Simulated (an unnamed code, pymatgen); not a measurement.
# What cell gives these lines?

A single-phase powder gives the lines below with neutrons of λ = 1.225 Å. Its formula is MnNbSn. Its calculated density is 8.57 g/cm³.

Simulated with pymatgen: kinematic powder neutron diffraction, constant wavelength, bound coherent scattering lengths of natural elements, Lorentz factor 1/(sin² θ cos θ), nuclear scattering alone; no thermal factor. Listed are the 25 strongest lines between 5° and 65°, the first 20.

2θ in degrees (relative intensity): 11.155 (24), 18.289 (1.0), 22.418 (57), 24.712 (100), 27.186 (2.5), 33.267 (2.2), 33.608 (31), 35.231 (16), 37.066 (9.3), 42.161 (70), 42.407 (18), 45.757 (3.1), 49.235 (2.2), 50.678 (8.5), 52.064 (5.2), 52.690 (39), 55.137 (2.7), 56.075 (43), 57.174 (44), 58.152 (4.6)

Find the lattice, the cell and the symmetry.

A cell with tetragonal axes accounts for every line: 1/d² = (h² + k²)/a² + l²/c². Least squares over the listed lines gives 1/a² = 0.061029 and 1/c² = 0.006295 Å⁻².

```
2θ (°)  1/d² obs     hkl  1/d² calc
11.155   0.02518     002    0.02518
18.289   0.06732     101    0.06732
22.418   0.10072     004    0.10072
24.712   0.12205     110    0.12206
27.186   0.14723     112    0.14724
33.267   0.21841     105    0.21841
33.608   0.22278     114    0.22278
35.231   0.24412     200    0.24412
37.066   0.26930     202    0.26930
42.161   0.34484     204    0.34484
42.407   0.34869     116    0.34868
45.757   0.40289     008    0.40289
49.235   0.46253     215    0.46252
50.678   0.48823     220    0.48823
52.064   0.51341     222    0.51341
52.690   0.52494     118    0.52495
55.137   0.57094     109    0.57094
56.075   0.58894     224    0.58895
57.174   0.61029     310    0.61029
58.152   0.62951  0 0 10    0.62952
```

Cell: a = 4.0479 Å, c = 12.6036 Å; volume 206.5 Å³.

All indices obey h+k+l=2n, so the lattice is body-centred (I). The space group sets no further condition on zones or rows. Absences alone leave I4, I-4, I4/m, I422, I4mm, I-4m2, I-42m and I4/mmm; intensities must choose among them.

Z = ρV/(1.6605 M) = 8.57 × 206.5/(1.6605 × 266.55) = 4.00, so Z = 4.

The structure behind the pattern is MnNbSn in I4/mmm (no. 139):

```
site  atom    x    y       z
  4e    Sn  1/2  1/2  0.3594
  4e    Nb  1/2  1/2  0.1299
  4c    Mn    0  1/2       0
```

A made-up structure: cell and coordinates come from a PBEsol relaxation of a made-up starting structure.

Wall times of the underlying runs (MnNbSn), all on 4 threads of AMD EPYC 9R14 (Zen 4), shared host:

| program | run | level | atoms | k-mesh | cutoff | wall time |
| --- | --- | --- | --- | --- | --- | --- |
| pymatgen | neutron powder pattern | – | – | – | – | 1.1 s |
| unnamed code | cell relaxation | PBEsol, spin-polarised | 6 | 10×10×10 | 420 eV | 2.4 min |

[Logs are printed without paths, hosts, clocks, repeated set-up lines and the standing remarks that a program may print on its own settings, such as how far it seeks lower states.]

[A formula made up here can match a known compound.]
